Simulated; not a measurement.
# Barriers and T(E) in SiC/MoS2/Cd

Aim: where the metal's Fermi level sits in the semiconductor's gap in SiC/MoS2/Cd, and what the stack passes. The semiconductor is SiC zinc blende(111), undoped, with its far face capped by hydrogen, and the metal is Cd hcp(0001), with MoS2 3R layers between them (two layers in the relaxed core). After relaxation the nearest pair at the metal is Cd–S at 2.92 Å, along the normal. The common net has a side of 3.097 Å, which strains the semiconductor by +0.0 %, the layer between by -2.3 % and the metal by +2.2 %, against typed lattice constants near PBE's. The first steps treat the bulk crystals alone.

Main program and level: unnamed code; PBE+D3(BJ) DFT, plane waves, PAW files, in the first sound run; inputs show where later runs differ.

### 1. Set-up

The structure is cubic, space group F-43m (No. 216). The conventional cell has a = 4.380 Å, b = 4.380 Å, c = 4.380 Å, α = 90.00°, β = 90.00°, γ = 90.00°. Nearest to Si lie 4 C at 1.90 Å. C has 4 Si at 1.90 Å nearest. Farther neighbours are not listed.

### 2. The strained electrode, 6 atoms, electrode SiC zinc blende(111)

The electrode is held to the junction's net and relaxed along the normal; its spacing is used for the ideal lead layers.

File input.yaml:

```yaml
crystal:
  lattice:
    - [3.097, 0.0, 0.0]
    - [-1.5485, 2.6820806755, 0.0]
    - [0.0, 0.0, 7.5866014998]
  atoms:
    - { symbol: Si, position: [0.0, 0.0, 0.0] }
    - { symbol: C, position: [0.0, 0.0, 0.25] }
    - { symbol: Si, position: [0.3333333333, 0.6666666667, 0.3333333333] }
    - { symbol: C, position: [0.3333333333, 0.6666666667, 0.5833333333] }
    - { symbol: Si, position: [0.6666666667, 0.3333333333, 0.6666666667] }
    - { symbol: C, position: [0.6666666667, 0.3333333333, 0.9166666667] }
kpoints:
  mp_grid: { grid: [12, 12, 4] }
scf:
  occupations: { method: fermi_dirac, width: 0.1 }
  max_iter: 150
hamiltonian:
  xc: pbe
  dispersion: d3bj
relax:
  f_tol: 0.01
  max_steps: 40
  cell: { fix: [a, b, angles] }
```

Launch:

```bash
> dft run input.yaml --threads 4 --pin off --max-ram 16384MiB --backend cpu --events-out ev --progress --plain --runs-dir out
```

Numbers of over 12 decimals in the logs are rounded to 6 here.

Output:

```text
Engine: dft, x86_64-unknown-linux-gnu
Pseudopotentials: kind: paw
Pseudopotential: Si, paw, valence charge 4, recommended cutoff 420 eV (normal), Si.paw
Pseudopotential: C, paw, valence charge 4, recommended cutoff 420 eV (normal), C.paw
Functional definition: PBE
  parameter kappa = 0.804
  parameter beta = 0.066725
  exchange = pbe_x(kappa = kappa, mu = beta*pi^2/3)
  correlation = pbe_c(beta = beta)
Crystal: 6 atoms, lattice volume = 63.017 Å³
Basis set: ecut = 420 eV, 1225 PW (Γ), exchange–correlation on 48×48×108 points (8 copies of the dense FFT grid, shifted against one another)
Bands: 18, of which v1, the nominal top of the filled ones, is band 12 counted from 1 (11 counted from 0)
Symmetry: 18 space group operations
Space group: R3m (ITA 160), of the structure as read, at distance tolerance 4.0e-5 Å
k-points: 69 of 576 (time reversal used)
Non-local potential: Si, projectors of the file, l = 0: 2, l = 1: 2, l = 2: 2
Non-local potential: C, projectors of the file, l = 0: 2, l = 1: 2, l = 2: 1
PAW form: soft (Blöchl's): semilocal exchange-correlation on the pseudo side does not see the compensation charge
PAW one-centre angular grid: Si, 110 points (default); XC on 64 Gauss nodes
PAW one-centre angular grid: C, 110 points (default); XC on 64 Gauss nodes
Initial density: superposition of atomic densities (neutral atoms: chi_scale 0, normalization atom), corrected by the library's trained network
Initial wavefunctions: pseudopotential atomic-orbital guess
Functional: x = pbe(κ = 0.804, μ = 0.219515), c = pbe(β = 0.066725)
SCF iter   1: F=—  HF=-2663.260620 eV  |F-HF|=—  |Δ(HF+E_count)|=         —  Δρ=2.38e-3  dr2=3.80e-3  ethr=1.77e-3  ⟨swp⟩=5.7  Hψ=7146  notcnv=0
preconditioner: auto → none  [insulator: Δε(μ)=1.348 eV  Ē_g=11.854 eV  σ=0.100 eV  W_gap=1.00  n_scr=4 (ndim 8)  ℏωp=22.9 eV  f_vac=0.000  D(μ)=0.00/eV (n_scr^D=0)  ε∞_Penn≈4.7]
SCF iter   2: F=—  HF=-2663.260552 eV  |F-HF|=—  |Δ(HF+E_count)|=   6.75e-5  Δρ=5.54e-4  dr2=5.85e-5  ethr=1.58e-5  ⟨swp⟩=2.3  Hψ=2588  notcnv=0
SCF iter   3: F=—  HF=-2663.260716 eV  |F-HF|=—  |Δ(HF+E_count)|=   1.64e-4  Δρ=2.58e-4  dr2=1.20e-5  ethr=2.44e-7  ⟨swp⟩=2.8  Hψ=1980  notcnv=0
iter 4 did not close the SCF: its close was put off for the readings that it lacked (scf_convergence_deferred on its scf_iter line)
SCF iter   4: F=-2663.260763 eV  HF=-2663.260762 eV  |F-HF|=1.88e-7  |Δ(HF+E_count)|=   4.61e-5  Δρ=1.36e-5  dr2=5.17e-8  ethr=5.01e-8  ⟨swp⟩=2.0  Hψ=1946  notcnv=0
iter 5 did not close the SCF: its close was put off for the readings that it lacked (scf_convergence_deferred on its scf_iter line)
SCF iter   5: F=-2663.260763 eV  HF=-2663.260763 eV  |F-HF|=7.41e-10  |Δ(HF+E_count)|=   2.12e-7  Δρ=1.49e-6  dr2=9.24e-10  ethr=2.16e-10  ⟨swp⟩=2.0  Hψ=1968  notcnv=0
SCF iter   6: F=-2663.260763 eV  HF=-2663.260763 eV  |F-HF|=2.82e-11  |Δ(HF+E_count)|=  8.76e-10  Δρ=2.40e-7  dr2=2.15e-11  ethr=3.85e-12  ⟨swp⟩=1.4  Hψ=3466  notcnv=0
SCF 1 converged in 6 iterations: F = -2663.260763 eV  dr2 = 2.15e-11
  greatest PAW one-centre occupation: 0.643 electrons in one spin orbital (limit 2), on the C atom at site 5 (counted from 0), in its partial waves of l = 0
relax step   1: F+E_penalty+E_count = -2663.26076253 eV  Δ(F+E_penalty+E_count) = +0.000e0 eV  max|allowed force component| = 5.993e-4 eV/Å  Δτ_max = 0.0000 Å  P = -4.555 GPa  Ω = 63.017 Å³  fix = [a, b, alpha, beta, gamma]  reactions: a -4.542, b -4.542 GPa  (6 SCF iters, dr2 threshold 1.00e-7 eV, accepted)
Crystal: 6 atoms, lattice volume = 62.565 Å³
Basis set: ecut = 420 eV, 1213 PW (Γ), exchange–correlation on 48×48×108 points (8 copies of the dense FFT grid, shifted against one another)
Initial density: handed on by an earlier stage of this run
Initial wavefunctions: those handed on with the density
iter 1 solved again at ethr=1.15e-5 eV; its pass at ethr=3.10e-3 eV (dr2=2.77e-3 eV) is discarded
SCF iter   1: F=—  HF=-2663.269685 eV  |F-HF|=—  |Δ(HF+E_count)|=         —  Δρ=2.01e-3  dr2=2.86e-3  ethr=1.15e-5  ⟨swp⟩=2.8  Hψ=7187  notcnv=0
preconditioner: auto → none  [insulator: Δε(μ)=1.332 eV  Ē_g=11.925 eV  σ=0.100 eV  W_gap=1.00  n_scr=4 (ndim 8)  ℏωp=23.0 eV  f_vac=0.000  D(μ)=0.00/eV (n_scr^D=0)  ε∞_Penn≈4.7]
SCF iter   2: F=—  HF=-2663.268825 eV  |F-HF|=—  |Δ(HF+E_count)|=   8.60e-4  Δρ=4.85e-4  dr2=1.13e-4  ethr=1.15e-5  ⟨swp⟩=2.1  Hψ=1886  notcnv=0
SCF iter   3: F=—  HF=-2663.268824 eV  |F-HF|=—  |Δ(HF+E_count)|=   1.59e-6  Δρ=1.54e-4  dr2=7.55e-6  ethr=4.73e-7  ⟨swp⟩=2.2  Hψ=2070  notcnv=0
iter 4 did not close the SCF: its close was put off for the readings that it lacked (scf_convergence_deferred on its scf_iter line)
SCF iter   4: F=-2663.268825 eV  HF=-2663.268825 eV  |F-HF|=1.08e-7  |Δ(HF+E_count)|=   1.43e-6  Δρ=2.11e-5  dr2=1.06e-7  ethr=3.15e-8  ⟨swp⟩=2.0  Hψ=2070  notcnv=0
iter 5 did not close the SCF: its close was put off for the readings that it lacked (scf_convergence_deferred on its scf_iter line)
SCF iter   5: F=-2663.268825 eV  HF=-2663.268825 eV  |F-HF|=1.18e-9  |Δ(HF+E_count)|=   1.19e-7  Δρ=1.90e-6  dr2=1.08e-9  ethr=4.43e-10  ⟨swp⟩=2.5  Hψ=2038  notcnv=0
SCF iter   6: F=-2663.268825 eV  HF=-2663.268825 eV  |F-HF|=1.32e-11  |Δ(HF+E_count)|=   1.38e-9  Δρ=1.92e-7  dr2=9.18e-12  ethr=4.48e-12  ⟨swp⟩=1.0  Hψ=3506  notcnv=0
SCF 2 converged in 6 iterations: F = -2663.268825 eV  dr2 = 9.18e-12
  greatest PAW one-centre occupation: 0.644 electrons in one spin orbital (limit 2), on the C atom at site 5 (counted from 0), in its partial waves of l = 0
relax step   2: F+E_penalty+E_count = -2663.26882530 eV  Δ(F+E_penalty+E_count) = -8.063e-3 eV  max|allowed force component| = 5.768e-2 eV/Å  Δτ_max = 0.0033 Å  P = -3.047 GPa  Ω = 62.565 Å³  energy of the carried Pulay correction = +8.085e-4 eV  fix = [a, b, alpha, beta, gamma]  reactions: a -4.094, b -4.094 GPa  (6 SCF iters, dr2 threshold 6.00e-7 eV, accepted)
Crystal: 6 atoms, lattice volume = 62.492 Å³
iter 1 solved again at ethr=3.71e-7 eV; its pass at ethr=3.10e-3 eV (dr2=8.91e-5 eV) is discarded
SCF iter   1: F=—  HF=-2663.269323 eV  |F-HF|=—  |Δ(HF+E_count)|=         —  Δρ=3.84e-4  dr2=9.75e-5  ethr=3.71e-7  ⟨swp⟩=2.8  Hψ=6920  notcnv=0
preconditioner: auto → none  [insulator: Δε(μ)=1.306 eV  Ē_g=11.926 eV  σ=0.100 eV  W_gap=1.00  n_scr=4 (ndim 8)  ℏωp=23.0 eV  f_vac=0.000  D(μ)=0.00/eV (n_scr^D=0)  ε∞_Penn≈4.7]
SCF iter   2: F=—  HF=-2663.269301 eV  |F-HF|=—  |Δ(HF+E_count)|=   2.19e-5  Δρ=9.94e-5  dr2=4.61e-6  ethr=3.71e-7  ⟨swp⟩=2.1  Hψ=1891  notcnv=0
iter 3 did not close the SCF: its close was put off for the readings that it lacked (scf_convergence_deferred on its scf_iter line)
SCF iter   3: F=-2663.269300 eV  HF=-2663.269300 eV  |F-HF|=9.92e-9  |Δ(HF+E_count)|=   1.41e-6  Δρ=2.48e-5  dr2=1.96e-7  ethr=1.92e-8  ⟨swp⟩=2.7  Hψ=2085  notcnv=0
iter 4 did not close the SCF: its close was put off for the readings that it lacked (scf_convergence_deferred on its scf_iter line)
SCF iter   4: F=-2663.269300 eV  HF=-2663.269300 eV  |F-HF|=3.39e-9  |Δ(HF+E_count)|=   3.66e-9  Δρ=4.71e-6  dr2=5.79e-9  ethr=8.15e-10  ⟨swp⟩=2.1  Hψ=2074  notcnv=0
iter 5 did not close the SCF: its close was put off for the readings that it lacked (scf_convergence_deferred on its scf_iter line)
SCF iter   5: F=-2663.269300 eV  HF=-2663.269300 eV  |F-HF|=1.11e-10  |Δ(HF+E_count)|=   3.74e-9  Δρ=5.50e-7  dr2=9.88e-11  ethr=2.41e-11  ⟨swp⟩=2.9  Hψ=2192  notcnv=0
SCF iter   6: F=-2663.269300 eV  HF=-2663.269300 eV  |F-HF|=2.27e-12  |Δ(HF+E_count)|=  1.28e-10  Δρ=8.88e-8  dr2=2.14e-12  ethr=1.00e-12  ⟨swp⟩=1.0  Hψ=3585  notcnv=0
SCF 3 converged in 6 iterations: F = -2663.269300 eV  dr2 = 2.14e-12
relax step   3: F+E_penalty+E_count = -2663.26929957 eV  Δ(F+E_penalty+E_count) = -4.743e-4 eV  max|allowed force component| = 3.655e-2 eV/Å  Δτ_max = 0.0003 Å  P = -2.797 GPa  Ω = 62.492 Å³  energy of the carried Pulay correction = +9.389e-4 eV  fix = [a, b, alpha, beta, gamma]  reactions: a -4.074, b -4.074 GPa  (6 SCF iters, dr2 threshold 6.00e-7 eV, accepted)
[...]
relax step   4: F+E_penalty+E_count = -2663.26942675 eV  Δ(F+E_penalty+E_count) = -1.272e-4 eV  max|allowed force component| = 3.364e-5 eV/Å  Δτ_max = 0.0009 Å  P = -2.755 GPa  Ω = 62.481 Å³  energy of the carried Pulay correction = +9.581e-4 eV  fix = [a, b, alpha, beta, gamma]  reactions: a -4.132, b -4.132 GPa  (6 SCF iters, dr2 threshold 1.46e-7 eV, accepted)
Initial wavefunctions: pseudopotential atomic-orbital guess (no wavefunctions were taken with the density)
iter 1 solved again at ethr=7.85e-8 eV; its pass at ethr=3.10e-3 eV (dr2=1.88e-5 eV) is discarded
SCF iter   1: F=—  HF=-2663.268558 eV  |F-HF|=—  |Δ(HF+E_count)|=         —  Δρ=4.28e-5  dr2=1.56e-7  ethr=7.85e-8  ⟨swp⟩=3.0  Hψ=10467  notcnv=0
preconditioner: auto → none  [insulator: Δε(μ)=1.310 eV  Ē_g=11.926 eV  σ=0.100 eV  W_gap=1.00  n_scr=4 (ndim 8)  ℏωp=23.0 eV  f_vac=0.000  D(μ)=0.00/eV (n_scr^D=0)  ε∞_Penn≈4.7]
SCF iter   2: F=—  HF=-2663.268567 eV  |F-HF|=—  |Δ(HF+E_count)|=   8.76e-6  Δρ=2.16e-5  dr2=3.44e-8  ethr=6.49e-10  ⟨swp⟩=2.0  Hψ=2062  notcnv=0
SCF iter   3: F=—  HF=-2663.268567 eV  |F-HF|=—  |Δ(HF+E_count)|=   1.42e-7  Δρ=3.02e-6  dr2=1.10e-9  ethr=1.43e-10  ⟨swp⟩=2.0  Hψ=2041  notcnv=0
SCF iter   4: F=—  HF=-2663.268567 eV  |F-HF|=—  |Δ(HF+E_count)|=   2.62e-9  Δρ=5.22e-7  dr2=6.34e-11  ethr=4.59e-12  ⟨swp⟩=2.2  Hψ=1993  notcnv=0
iter 5 did not close the SCF: its close was put off for the readings that it lacked (scf_convergence_deferred on its scf_iter line)
SCF iter   5: F=-2663.268567 eV  HF=-2663.268567 eV  |F-HF|=4.55e-13  |Δ(HF+E_count)|=  3.59e-11  Δρ=9.52e-8  dr2=2.09e-12  ethr=1.00e-12  ⟨swp⟩=1.0  Hψ=1242  notcnv=0
SCF iter   6: F=-2663.268567 eV  HF=-2663.268567 eV  |F-HF|=9.09e-13  |Δ(HF+E_count)|=  2.73e-12  Δρ=1.43e-8  dr2=3.92e-14  ethr=1.00e-12  ⟨swp⟩=2.3  Hψ=3641  notcnv=0
SCF 5 converged in 6 iterations: F = -2663.268567 eV  dr2 = 3.92e-14
relax step   5: F+E_penalty+E_count = -2663.26856672 eV  Δ(F+E_penalty+E_count) = +8.600e-4 eV  max|allowed force component| = 2.372e-5 eV/Å  Δτ_max = 0.0000 Å  P = -2.779 GPa  Ω = 62.481 Å³  fix = [a, b, alpha, beta, gamma]  reactions: a -4.147, b -4.147 GPa  stress off target by 4.38e-2 GPa on what of the cell is left free  SCF on the basis re-selected at this cell (its energy is not comparable with the rows above)  (6 SCF iters)
basis re-selected at this cell: Δ(F+E_penalty+E_count) = +8.600e-4 eV, ΔP = -0.024 GPa vs the last step (what re-selecting the basis moved, of the pressure what is left beyond the Pulay correction that the steps carried, after the strain that the cell walked since its last selection, with what the two solves' SCF thresholds leave and, on support functions, any second-order correction that the steps lacked; it is no m [...]
SCF converged after 6 iterations
Free energy (F): -2663.268567 eV
Harris-Foulkes:  -2663.268567 eV  (|F-HF|=9.09e-13)
Internal energy: -2663.268509 eV  (E = F + TS)
E sigma→0 (E₀):  -2663.268538 eV
Entropy (-TS):   -0.000058 eV (-0.010 meV/atom)
Fermi energy:    10.176135 eV
--- Per-component energies (eV) ---
  E_band       = 84.528992
  E_kinetic    = 406.109928
  E_local      = -314.411679  (includes V_loc(G=0)·N_el)
  E_nonlocal   = 155.304386
  E_hartree    = 96.363201
  E_xc         = -316.159897
  E_vxc        = -327.654188  (∫ρ·V_xc dr)
  E_paw        = -1836.181370  (= ΣΔE_a)
  E_vpaw       = -27.545893  (= ΣTr[D̂ρ^β])
  E_aug_tail   = 0.000035  (compensation charges beyond the density's cutoff)
  E_ewald      = -852.497801
  E_disp       = -1.795312  (pairwise vdW)
  E_smearing   = -0.000058  (= −TS)
  E_closure    = 0.000000  (closes the sum)
  Σ components = -2663.268567   (vs F -2663.268567, Δ=0.00e0)
--- Forces (eV/Å), atoms counted from 1 ---
  atom   1  Si    -0.00000000     0.00000000     0.00002386
  atom   2  C      0.00000000    -0.00000000    -0.00002359
  atom   3  Si    -0.00000000     0.00000000     0.00002386
  atom   4  C      0.00000000    -0.00000000    -0.00002359
  atom   5  Si     0.00000000     0.00000000     0.00002386
  atom   6  C      0.00000000    -0.00000000    -0.00002359
  max |Σ_I F_I| component: 8.15e-7 eV/Å
--- Stress (GPa, compression-positive) ---
       -4.146619      -0.000000      -0.000000
        0.000000      -4.146619       0.000000
       -0.000000       0.000000      -0.043770
  P = ⅓ Tr σ = -2.7790 GPa (-27.790 kbar)
--- Relaxed structure (4 steps of the walk, 4 accepted, 1 SCFs on fresh bases) ---
  F+E_penalty+E_count = -2663.26856672 eV   max|allowed force component| = 2.372e-5 eV/Å   (the final SCF, on the basis selected at the relaxed cell)
  cell:  # Å, volume = 62.4813 Å³
    - [3.097000, 0, 0]
    - [-1.548500, 2.682081, 0]
    - [0, 0, 7.522069]
  atoms:
    - { symbol: Si, position: [-1.025446315138081e-19, 0, -0.000279886] }
    - { symbol: C, position: [1.0254463151380812e-19, 0, 0.250280] }
    - { symbol: Si, position: [0.333333, 0.666667, 0.333053] }
    - { symbol: C, position: [0.333333, 0.666667, 0.583613] }
    - { symbol: Si, position: [0.666667, 0.333333, 0.666387] }
    - { symbol: C, position: [0.666667, 0.333333, 0.916947] }
```

It took 5.4 s on 4 threads of Intel Xeon 6975P-C (Granite Rapids), shared host; peak memory 0.51 GiB.

The steps of the relaxation:

```csv
step,energy less that of the first step (eV),largest force component (eV/Å),pressure (GPa),volume (Å³)
1,0.0000,0.0006,-4.55,63.02
2,-0.0081,0.0577,-3.05,62.56
3,-0.0085,0.0365,-2.80,62.49
4,-0.0087,0.0000,-2.76,62.48
5*,-0.0078,0.0000,-2.78,62.48
```

Relaxation steps marked * repeat the geometry before them on a plane-wave basis chosen anew for their cell, so energy and pressure can jump there.

The run keeps the 18 symmetry operations that it works with, so distortions that break them were not tested.

```csv
cell as run,before,after,change
a (Å),3.097,3.097,-0.0 %
b (Å),3.097,3.097,-0.0 %
c (Å),7.587,7.522,-0.9 %
volume (Å³/atom),10.50,10.41,-0.9 %
```

Final coordinates:

```xyz
6
Lattice="3.0970 0.0000 0.0000 -1.5485 2.6821 0.0000 0.0000 0.0000 7.5221" Properties=species:S:1:pos:R:3 pbc="T T T"
Si    0.0000    0.0000   -0.0021
C     0.0000    0.0000    1.8826
Si    0.0000    1.7881    2.5053
C     0.0000    1.7881    4.3900
Si    1.5485    0.8940    5.0126
C     1.5485    0.8940    6.8973
```

Numbers from this step:

* free energy: -2663.2686 eV
* Fermi energy: 10.18 eV
* pressure: -2.779 GPa

The relaxation ends with a largest force component of 2.4e-5 eV/Å.

(Continued in part 2 of 5.)

[Logs are printed without paths, hosts, clocks, repeated set-up lines and the standing remarks that a program may print on its own settings, such as how far it seeks lower states.]

[Hosts, paths, dates, database ids (printed as entryN), source tags and the programs' standing remarks are cut or masked in the printed files.]
